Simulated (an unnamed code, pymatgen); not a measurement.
## Indexing a powder pattern

Radiation: Cu Kβ1 X-rays, λ = 1.39222 Å. One phase. Its formula is MoPbS2N. Its calculated density is 6.86 g/cm³.

Simulated with pymatgen: kinematic powder X-ray diffraction, neutral independent atoms without anomalous dispersion, Lorentz-polarisation factor of an unpolarised beam without monochromator; no thermal factor. Listed are lines of intensity 2 or more between 10° and 65°.

| 2θ (°) | d (Å) | I |
| --- | --- | --- |
| 16.282 | 4.9158 | 14.3 |
| 23.105 | 3.4760 | 52.8 |
| 26.688 | 3.0161 | 100.0 |
| 31.421 | 2.5708 | 27.4 |
| 32.905 | 2.4579 | 50.7 |
| 36.920 | 2.1984 | 4.7 |
| 42.754 | 1.9098 | 11.9 |
| 42.858 | 1.9053 | 56.3 |
| 46.039 | 1.7801 | 2.7 |
| 47.222 | 1.7380 | 17.6 |
| 49.151 | 1.6738 | 14.2 |
| 53.206 | 1.5545 | 11.1 |
| 54.981 | 1.5080 | 21.9 |
| 55.067 | 1.5059 | 13.4 |
| 57.741 | 1.4417 | 2.9 |
| 57.825 | 1.4398 | 9.1 |

Q: What are the crystal system, the lattice parameters and the possible space groups?

A cell with tetragonal axes accounts for every line: 1/d² = (h² + k²)/a² + l²/c². Least squares over the listed lines gives 1/a² = 0.041383 and 1/c² = 0.068547 Å⁻².

| 2θ (°) | 1/d² obs | hkl | 1/d² calc |
| --- | --- | --- | --- |
| 16.282 | 0.04138 | 100 | 0.04138 |
| 23.105 | 0.08277 | 110 | 0.08277 |
| 26.688 | 0.10993 | 101 | 0.10993 |
| 31.421 | 0.15131 | 111 | 0.15131 |
| 32.905 | 0.16554 | 200 | 0.16553 |
| 36.920 | 0.20691 | 210 | 0.20691 |
| 42.754 | 0.27419 | 002 | 0.27419 |
| 42.858 | 0.27546 | 211 | 0.27546 |
| 46.039 | 0.31557 | 102 | 0.31557 |
| 47.222 | 0.33106 | 220 | 0.33106 |
| 49.151 | 0.35695 | 112 | 0.35695 |
| 53.206 | 0.41383 | 310 | 0.41383 |
| 54.981 | 0.43972 | 202 | 0.43972 |
| 55.067 | 0.44099 | 301 | 0.44099 |
| 57.741 | 0.48110 | 212 | 0.48110 |
| 57.825 | 0.48238 | 311 | 0.48238 |

Cell: a = 4.9157 Å, c = 3.8195 Å; volume 92.3 Å³.

In the true structure no condition holds for general hkl: the lattice is primitive. The space group sets no further condition on zones or rows. Absences alone leave P4, P-4, P4/m, P422, P4mm, P-42m, P-4m2 and P4/mmm; intensities must choose among them. The listed lines don't settle it: they also obey conditions that the true group lacks (for one, 00l: l=2n), since the lines that break them are weak, overlapped or out of range. Groups such as P4_2, P4_2/m and P4_222, each with conditions of its own, can't be excluded from this list.

Z = ρV/(1.6605 M) = 6.86 × 92.3/(1.6605 × 381.28) = 1.00, so Z = 1.

Structure used (MoPbS₂N, P4/mmm (no. 123)):

```
site  atom    x    y    z
  1a    Pb    0    0    0
  1d    Mo  1/2  1/2  1/2
  2e     S  1/2    0  1/2
  1c     N  1/2  1/2    0
```

A made-up structure: cell and coordinates come from a r2SCAN relaxation of a made-up starting structure.

Measured cost of the runs behind these results (MoPbS2N), all on 4 threads of Arm Neoverse V1, shared host:

| program | run | level | atoms | k-mesh | cutoff | wall time |
| --- | --- | --- | --- | --- | --- | --- |
| pymatgen | X-ray powder pattern | – | – | – | – | 1.6 s |
| unnamed code | cell relaxation | r2SCAN | 5 | 6×6×6 | 500 eV | 32 s |

[Logs are printed without paths, hosts, clocks, repeated set-up lines and the standing remarks that a program may print on its own settings, such as how far it seeks lower states.]

[A formula made up here can match a known compound.]
